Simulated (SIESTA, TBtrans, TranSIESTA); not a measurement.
# Green-function transport: 7 atomic layers of ZnSe(001), Se-terminated, between Al(100) leads (relaxed at zero bias, lead layers held)

Which level of theory is enough for the transmission of 7 atomic layers of ZnSe(001), Se-terminated, between Al(100) leads (relaxed at zero bias, lead layers held)? The current runs along the third cell vector; the first and last atoms are layers of the leads.

Method: PBE, numerical atomic orbitals (DZP), PseudoDojo norm-conserving files converted to PSML; other levels are named step by step, in the first sound run; inputs show where later runs differ, in SIESTA 5.4.2, TranSIESTA 5.4.2 and TBtrans 5.4.2.

**1. The starting structure**

The cell holds 33 atoms: 26 Al, 4 Se and 3 Zn. Cell: a = 4.040 Å, b = 4.040 Å, c = 35.798 Å, α = 90.0°, β = 90.0°, γ = 90.0°. Regions: left electrode layer, 8 atoms (8 Al); scattering region, 17 atoms (10 Al, 4 Se and 3 Zn); right electrode layer, 8 atoms (8 Al). The structure's axis is c.

**2. Relaxation with the leads held**

Contact distances set the coupling to the leads, so they are relaxed before any transport step; the lead layers are held so that they stay copies of the electrode cell.

RELAX.fdf

```
SystemLabel RELAX
NumberOfAtoms 33
NumberOfSpecies 3
%block ChemicalSpeciesLabel
  1 13 Al
  2 34 Se
  3 30 Zn
%endblock ChemicalSpeciesLabel
LatticeConstant 1.0 Ang
%block LatticeVectors
  4.040000 0.000000 0.000000
  0.000000 4.040000 0.000000
  0.000000 0.000000 35.797717
%endblock LatticeVectors
AtomicCoordinatesFormat Ang
%block AtomicCoordinatesAndAtomicSpecies
  0.000000 0.000000 1.010000 1
  2.020000 2.020000 1.010000 1
  2.020000 0.000000 3.030000 1
  0.000000 2.020000 3.030000 1
  0.000000 0.000000 5.050000 1
  2.020000 2.020000 5.050000 1
  2.020000 0.000000 7.070000 1
  0.000000 2.020000 7.070000 1
  0.000000 0.000000 9.090000 1
  2.020000 2.020000 9.090000 1
  2.020000 0.000000 11.110000 1
  0.000000 2.020000 11.110000 1
  0.000000 0.000000 12.565919 2
  2.020000 0.000000 14.006899 3
  2.020000 2.020000 15.447879 2
  0.000000 2.020000 16.888859 3
  0.000000 0.000000 18.329838 2
  2.020000 0.000000 19.770818 3
  2.020000 2.020000 21.211798 2
  2.020000 0.000000 22.667717 1
  0.000000 2.020000 22.667717 1
  0.000000 0.000000 24.687717 1
  2.020000 2.020000 24.687717 1
  2.020000 0.000000 26.707717 1
  0.000000 2.020000 26.707717 1
  0.000000 0.000000 28.727717 1
  2.020000 2.020000 28.727717 1
  2.020000 0.000000 30.747717 1
  0.000000 2.020000 30.747717 1
  0.000000 0.000000 32.767717 1
  2.020000 2.020000 32.767717 1
  2.020000 0.000000 34.787717 1
  0.000000 2.020000 34.787717 1
%endblock AtomicCoordinatesAndAtomicSpecies
XC.Functional GGA
XC.Authors PBE
PAO.BasisSize DZP
PAO.EnergyShift 0.01 Ry
PAO.SplitNorm 0.15
Mesh.Cutoff 250 Ry
ElectronicTemperature 800 K
Spin non-polarized
MaxSCFIterations 70
SCF.MustConverge true
SCF.DM.Tolerance 0.001
SCF.H.Tolerance 0.01 eV
SCF.Mixer.Method Pulay
SCF.Mixer.Weight 0.05
SCF.Mixer.History 10
WriteMullikenPop 1
%block kgrid.MonkhorstPack
  4 0 0 0.0
  0 4 0 0.0
  0 0 1 0.0
%endblock kgrid.MonkhorstPack
Diag.ParallelOverK true
MD.TypeOfRun Broyden
MD.Steps 16
MD.MaxForceTol 0.08 eV/Ang
MD.MaxDispl 0.15 Ang
Geometry.Must.Converge false
WriteForces true
WriteMDXmol true
%block Geometry.Constraints
  atom [1 -- 8]
  atom [26 -- 33]
%endblock Geometry.Constraints
```

Command:

```sh
> OMP_NUM_THREADS=1 mpirun -n 4 siesta RELAX.fdf > relax.out
```

What it wrote:

```text
[set-up: chosen lines alone; mixer, timer, moment and ruler lines and repeats of a warning are left out throughout]
                           *  WELCOME TO SIESTA  *
reinit: Reading from file RELAX.fdf
reinit: System Label: RELAX
Semicore shell(s) with 10 electrons included in the valence for Se
Semicore shell(s) with  8 electrons included in the valence for Zn
%block PAO.Basis                 # Define Basis set
# WARNING: This information might be incomplete!
Al                    2                    # Species label, number of l-shells
 n=3   0   2                         # n, l, Nzeta
   6.130      4.449
   1.000      1.000
 n=3   1   2 P   1                   # n, l, Nzeta, Polarization, NzetaPol
   7.969      5.883
   1.000      1.000
Se                    4                    # Species label, number of l-shells
 n=4   0   2                         # n, l, Nzeta
   4.566      3.195
   1.000      1.000
 n=4   1   2                         # n, l, Nzeta
   5.831      4.139
   1.000      1.000
 n=3   2   1                         # n, l, Nzeta
   2.360
   1.000
 n=4   2   1                         # n, l, Nzeta
   5.831
   1.000
Zn                    5                    # Species label, number of l-shells
 n=3   0   1                         # n, l, Nzeta
   2.063
   1.000
 n=4   0   2                         # n, l, Nzeta
   5.524      3.917
   1.000      1.000
 n=3   1   1                         # n, l, Nzeta
   2.281
   1.000
 n=4   1   1                         # n, l, Nzeta
   5.524
   1.000
 n=3   2   2                         # n, l, Nzeta
   3.525      2.132
   1.000      1.000
%endblock PAO.Basis
siesta: System type = bulk
initatomlists: Number of atoms, orbitals, and projectors:     33   467   594
redata: Spin configuration                          = none
redata: Mesh Cutoff                                 =   250.0000 Ry
redata: Max. number of SCF Iter                     =       70
Total number of electrons:   202.000000
siesta: k-grid: Number of k-points = 11
  [ 1 -- 8 ]
  [ 26 -- 33 ]
                        Begin Broyden opt. move =      0
Attempting to read DM from file... Failed...
InitMesh: MESH = 40 x 40 x 360 = 576000
InitMesh: Mesh cutoff (required, used) =   250.000   270.931 Ry
[...]
iscf     Eharris(eV)        E_KS(eV)     FreeEng(eV)     dDmax    Ef(eV) dHmax(eV)
   scf:    1    18905.962664   -14994.323335   -14994.615731  1.948013 -1.842091**********
   scf:    2   292117.133555    53058.300710    53058.234463 44.276591-15.998390**********
   scf:    3   -46581.327311    -5774.359431    -5774.511681 41.464087 -3.589795**********
   scf:    4    34943.725764    13279.907850    13279.793039  1.984666 -4.421404**********
   scf:    5   -16396.151692   -30578.756529   -30578.945724  5.184901 -3.470973255.561046
   scf:    6    23299.991914   -10260.656593   -10260.904401  0.951075 -4.422675985.355502
   scf:    7    10102.035219     -740.321240     -740.919746  1.053355 -4.254230**********
   scf:    8   -29678.996877   -16692.543908   -16692.780699  1.019679 -4.356490781.525474
   scf:    9   -24506.760230   -31184.697828   -31184.880804  1.671052 -3.350267189.777201
   scf:   10   -29965.241532   -30623.983962   -30624.138261  0.508744 -3.301549255.231624
   scf:   11   -23296.199484   -27516.244224   -27516.463420  1.761645 -3.322807451.819839
   scf:   12   -31910.796951   -31882.208887   -31882.434217  3.344518 -3.520439  4.935064
[... 225 or more further cycles, with the geometry moves between them ...]
   scf:    3   -34459.170787   -31863.817017   -31864.010837 11.478407 -3.801136 32.311973
   scf:    4   -31893.163370   -31885.947795   -31886.127972  0.087641 -3.847357 10.947538
   scf:    5   -31888.475031   -31887.472109   -31887.654031  0.016690 -3.857445  6.890230
   scf:    6   -31888.677555   -31888.166708   -31888.347447  0.018342 -3.872358  3.863860
   scf:    7   -31888.430923   -31888.306842   -31888.487126  0.006939 -3.878115  3.049840
   scf:    8   -31888.619706   -31888.498782   -31888.677832  0.016814 -3.894127  1.395814
   scf:    9   -31888.562509   -31888.545091   -31888.723453  0.010747 -3.905870  0.372473
   scf:   10   -31888.547363   -31888.547339   -31888.725499  0.002672 -3.908987  0.109027
   scf:   11   -31888.536854   -31888.543689   -31888.722247  0.003042 -3.905599  0.409604
   scf:   12   -31888.548511   -31888.546687   -31888.725159  0.002030 -3.907787  0.202082
   scf:   13   -31888.547722   -31888.547564   -31888.725892  0.001627 -3.909521  0.022399
   scf:   14   -31888.547621   -31888.547598   -31888.725904  0.000093 -3.909457  0.005664
SCF Convergence by DM+H criterion
max |DM_out - DM_in|         :     0.0000932669
max |H_out - H_in|      (eV) :     0.0056638789
SCF cycle converged after 14 iterations
[...]
siesta: E_KS(eV) =           -31888.5476
[...]
Max    0.076356    constrained
[...]
outcoor: Relaxed atomic coordinates (Ang):
[...]
siesta: Final energy (eV):
siesta:  Band Struct. =   -5753.038981
siesta:       Kinetic =   16741.724541
siesta:       Hartree =   92117.493040
siesta:         Edftu =       0.000000
siesta:       Eso     =       0.000000
siesta:    Ext. field =       0.000000
siesta:         Exch. =   -4902.242658
siesta:         Corr. =    -344.430003
siesta:     Bulk bias =       0.000000
siesta:   Exch.-corr. =   -5246.672661
siesta:  Ion-electron = -202030.465112
siesta:       Ion-ion =   66529.372593
siesta:       Ekinion =       0.000000
siesta: D3 dispersion =       0.000000
siesta:         Total =  -31888.547598
siesta:         Fermi =      -3.909457
[...]
WARNING: BASIS_ENTHALPY and BASIS_HARRIS_ENTHALPY files are deprecated. They will be removed in future releases.
[...]
Job completed
Job completed
```

It took 22 min on 4 MPI ranks of Arm Neoverse V1, shared host; peak memory 1.7 GiB.

The steps of the relaxation:

| step | energy less that of the first step (eV) |
| --- | --- |
| 1 | 0.0000 |
| 2 | -0.7983 |
| 3 | -1.9435 |
| 4 | -1.7606 |
| 5 | -2.2222 |
| 6 | -2.3021 |
| 7 | -2.3228 |
| 8 | -2.3892 |
| 9 | -2.3919 |
| 10 | -2.4049 |
| 11 | -2.4095 |

The atoms that moved most (Å):

| atom | dx | dy | dz | length |
| --- | --- | --- | --- | --- |
| Al20 | 0.000 | 0.000 | 0.439 | 0.439 |
| Al11 | 0.000 | 0.000 | -0.421 | 0.421 |
| Al21 | 0.000 | 0.000 | 0.258 | 0.258 |
| Al12 | 0.000 | 0.000 | -0.246 | 0.246 |
| Al23 | 0.000 | 0.000 | 0.221 | 0.221 |
| Se13 | 0.000 | 0.000 | 0.206 | 0.206 |
| Se19 | 0.000 | 0.000 | -0.200 | 0.200 |
| Zn18 | 0.000 | 0.000 | -0.196 | 0.196 |

Final coordinates:

```cif
data_structure
_symmetry_space_group_name_H-M 'P 1'
_symmetry_Int_Tables_number 1
_cell_length_a 4.0400
_cell_length_b 4.0400
_cell_length_c 35.7977
_cell_angle_alpha 90.000
_cell_angle_beta 90.000
_cell_angle_gamma 90.000
_cell_volume 584.28
loop_
_atom_site_label
_atom_site_type_symbol
_atom_site_fract_x
_atom_site_fract_y
_atom_site_fract_z
_atom_site_occupancy
Al1 Al 0.00000 0.00000 0.02821 1
Al2 Al 0.50000 0.50000 0.02821 1
Al3 Al 0.50000 0.00000 0.08464 1
Al4 Al 0.00000 0.50000 0.08464 1
Al5 Al 0.00000 0.00000 0.14107 1
Al6 Al 0.50000 0.50000 0.14107 1
Al7 Al 0.50000 0.00000 0.19750 1
Al8 Al 0.00000 0.50000 0.19750 1
Al9 Al 0.00000 0.00000 0.24895 1
Al10 Al 0.50000 0.50000 0.25041 1
Al11 Al 0.50000 0.00000 0.29861 1
Al12 Al 0.00000 0.50000 0.30349 1
Se13 Se 0.00000 0.00000 0.35678 1
Zn14 Zn 0.50000 0.00000 0.39667 1
Se15 Se 0.50000 0.50000 0.43431 1
Zn16 Zn 0.00000 0.50000 0.47175 1
Se17 Se 0.00000 0.00000 0.50918 1
Zn18 Zn 0.50000 0.00000 0.54683 1
Se19 Se 0.50000 0.50000 0.58696 1
Al20 Al 0.50000 0.00000 0.64549 1
Al21 Al 0.00000 0.50000 0.64042 1
Al22 Al 0.00000 0.00000 0.69428 1
Al23 Al 0.50000 0.50000 0.69583 1
Al24 Al 0.50000 0.00000 0.74833 1
Al25 Al 0.00000 0.50000 0.74845 1
Al26 Al 0.00000 0.00000 0.80250 1
Al27 Al 0.50000 0.50000 0.80250 1
Al28 Al 0.50000 0.00000 0.85893 1
Al29 Al 0.00000 0.50000 0.85893 1
Al30 Al 0.00000 0.00000 0.91536 1
Al31 Al 0.50000 0.50000 0.91536 1
Al32 Al 0.50000 0.00000 0.97179 1
Al33 Al 0.00000 0.50000 0.97179 1
```

This step gave:

* free energy: -31888.7259 eV
* Fermi energy: -3.909 eV
* orbitals: 467
* largest force component on a free atom: 0.07636 eV/Å
* geometry steps: 12

The path lists 11 of the run's 12 geometries; the energy of the last one is missing from the table. From the first geometry to the last the energy changes by -2.41 eV.

**3. Bulk run of the lead**

This step: PBE, numerical atomic orbitals (DZP), PseudoDojo norm-conserving files converted to PSML; periodic bulk run (SIESTA 5.4.2).

System of this step: principal layer of the lead. It takes space group Fm-3m (No. 225, cubic). The conventional cell has a = 4.040 Å, b = 4.040 Å, c = 4.040 Å, α = 90.00°, β = 90.00°, γ = 90.00°. Al has 12 Al at 2.86 Å nearest.

The half-infinite leads enter through self-energies, which come from the Hamiltonian of one bulk principal layer. This run also gives the lead's Fermi level, to which the junction is matched.

ELEC.fdf

```
SystemLabel ELEC
NumberOfAtoms 8
NumberOfSpecies 3
%block ChemicalSpeciesLabel
  1 13 Al
  2 34 Se
  3 30 Zn
%endblock ChemicalSpeciesLabel
LatticeConstant 1.0 Ang
%block LatticeVectors
  4.040000 0.000000 0.000000
  0.000000 4.040000 0.000000
  0.000000 0.000000 8.080000
%endblock LatticeVectors
AtomicCoordinatesFormat Ang
%block AtomicCoordinatesAndAtomicSpecies
  0.000000 0.000000 1.010000 1
  2.020000 2.020000 1.010000 1
  2.020000 0.000000 3.030000 1
  0.000000 2.020000 3.030000 1
  0.000000 0.000000 5.050000 1
  2.020000 2.020000 5.050000 1
  2.020000 0.000000 7.070000 1
  0.000000 2.020000 7.070000 1
%endblock AtomicCoordinatesAndAtomicSpecies
XC.Functional GGA
XC.Authors PBE
PAO.BasisSize DZP
PAO.EnergyShift 0.01 Ry
PAO.SplitNorm 0.15
Mesh.Cutoff 300 Ry
ElectronicTemperature 300 K
Spin non-polarized
MaxSCFIterations 200
SCF.MustConverge true
SCF.DM.Tolerance 0.0001
SCF.H.Tolerance 0.001 eV
SCF.Mixer.Method Pulay
SCF.Mixer.Weight 0.05
SCF.Mixer.History 10
WriteMullikenPop 1
%block kgrid.MonkhorstPack
  6 0 0 0.0
  0 6 0 0.0
  0 0 12 0.0
%endblock kgrid.MonkhorstPack
Diag.ParallelOverK true
TS.HS.Save true
TS.DE.Save true
```

Command:

```sh
> OMP_NUM_THREADS=1 mpirun -n 4 siesta ELEC.fdf > dzp.lead.out
```

What it wrote:

```text
[set-up: chosen lines alone; mixer, timer, moment and ruler lines and repeats of a warning are left out throughout]
                           *  WELCOME TO SIESTA  *
reinit: Reading from file ELEC.fdf
reinit: System Label: ELEC
Semicore shell(s) with 10 electrons included in the valence for Se
Semicore shell(s) with  8 electrons included in the valence for Zn
%block PAO.Basis                 # Define Basis set
# WARNING: This information might be incomplete!
Al                    2                    # Species label, number of l-shells
 n=3   0   2                         # n, l, Nzeta
   6.130      4.449
   1.000      1.000
 n=3   1   2 P   1                   # n, l, Nzeta, Polarization, NzetaPol
   7.969      5.883
   1.000      1.000
Se                    4                    # Species label, number of l-shells
 n=4   0   2                         # n, l, Nzeta
   4.566      3.195
   1.000      1.000
 n=4   1   2                         # n, l, Nzeta
   5.831      4.139
   1.000      1.000
 n=3   2   1                         # n, l, Nzeta
   2.360
   1.000
 n=4   2   1                         # n, l, Nzeta
   5.831
   1.000
Zn                    5                    # Species label, number of l-shells
 n=3   0   1                         # n, l, Nzeta
   2.063
   1.000
 n=4   0   2                         # n, l, Nzeta
   5.524      3.917
   1.000      1.000
 n=3   1   1                         # n, l, Nzeta
   2.281
   1.000
 n=4   1   1                         # n, l, Nzeta
   5.524
   1.000
 n=3   2   2                         # n, l, Nzeta
   3.525      2.132
   1.000      1.000
%endblock PAO.Basis
siesta: System type = bulk
initatomlists: Number of atoms, orbitals, and projectors:      8   104   144
redata: Spin configuration                          = none
redata: Mesh Cutoff                                 =   300.0000 Ry
redata: Max. number of SCF Iter                     =      200
Total number of electrons:    24.000000
siesta: k-grid: Number of k-points = 240
Attempting to read DM from file... Failed...
InitMesh: MESH = 48 x 48 x 90 = 207360
InitMesh: Mesh cutoff (required, used) =   300.000   342.897 Ry
[...]
iscf     Eharris(eV)        E_KS(eV)     FreeEng(eV)     dDmax    Ef(eV) dHmax(eV)
   scf:    1     -481.147680     -503.928052     -503.934870  1.649120 -4.636061  0.067305
   scf:    2     -503.929862     -503.928957     -503.935761  0.001825 -4.638012  0.063759
   scf:    3     -503.944766     -503.937047     -503.943598  0.031356 -4.674405  0.000718
   scf:    4     -503.937047     -503.937047     -503.943599  0.000088 -4.674421  0.000393
SCF Convergence by DM+H criterion
max |DM_out - DM_in|         :     0.0000877508
max |H_out - H_in|      (eV) :     0.0003925654
SCF cycle converged after 4 iterations
[...]
siesta: E_KS(eV) =             -503.9370
[...]
Max    0.000103    constrained
[...]
siesta: Final energy (eV):
siesta:  Band Struct. =    -218.885839
siesta:       Kinetic =     184.733622
siesta:       Hartree =       0.758902
siesta:         Edftu =       0.000000
siesta:       Eso     =       0.000000
siesta:    Ext. field =       0.000000
siesta:         Exch. =    -201.165677
siesta:         Corr. =     -34.619738
siesta:     Bulk bias =       0.000000
siesta:   Exch.-corr. =    -235.785414
siesta:  Ion-electron =    -168.998655
siesta:       Ion-ion =    -284.645500
siesta:       Ekinion =       0.000000
siesta: D3 dispersion =       0.000000
siesta:         Total =    -503.937047
siesta:         Fermi =      -4.674421
[...]
WARNING: BASIS_ENTHALPY and BASIS_HARRIS_ENTHALPY files are deprecated. They will be removed in future releases.
[...]
Mulliken Atomic Populations:
Atom #   charge [q] valence [e]  Species
     1     0.000000    3.000000  Al
     2     0.000000    3.000000  Al
     3     0.000000    3.000000  Al
     4    -0.000000    3.000000  Al
     5     0.000000    3.000000  Al
     6    -0.000000    3.000000  Al
     7    -0.000000    3.000000  Al
     8    -0.000000    3.000000  Al
--------------------
 Total    -0.000000
[...]
Job completed
Job completed
```

Elapsed: 21 s, on 4 MPI ranks; peak memory 1 GiB.

Numbers from this step:

- free energy: -503.9436 eV
- Fermi energy: -4.674 eV
- orbitals: 104
- largest coupling past the next principal layer: 0 eV

SIESTA lists orbital radii in bohr. The longest on the lead's atoms, 7.97 bohr, is 4.22 Å, so two such orbitals overlap up to 8.43 Å; the nearest atoms of layers two apart are 10.30 Å apart. The projectors of the pseudopotentials let the Hamiltonian reach a little farther than the overlap.

The open system couples each principal layer to its neighbours alone. The stored Hamiltonian has no element past the next layer.

(Part 1 of 3 ends here.)

[Logs are printed without paths, hosts, clocks, repeated set-up lines and the standing remarks that a program may print on its own settings, such as how far it seeks lower states.]

[Hosts, paths, dates, database ids (printed as entryN), source tags and the programs' standing remarks are cut or masked in the printed files.]

[The hand estimate by Mott's formula is printed only where it lies within 25 % of the full integral.]
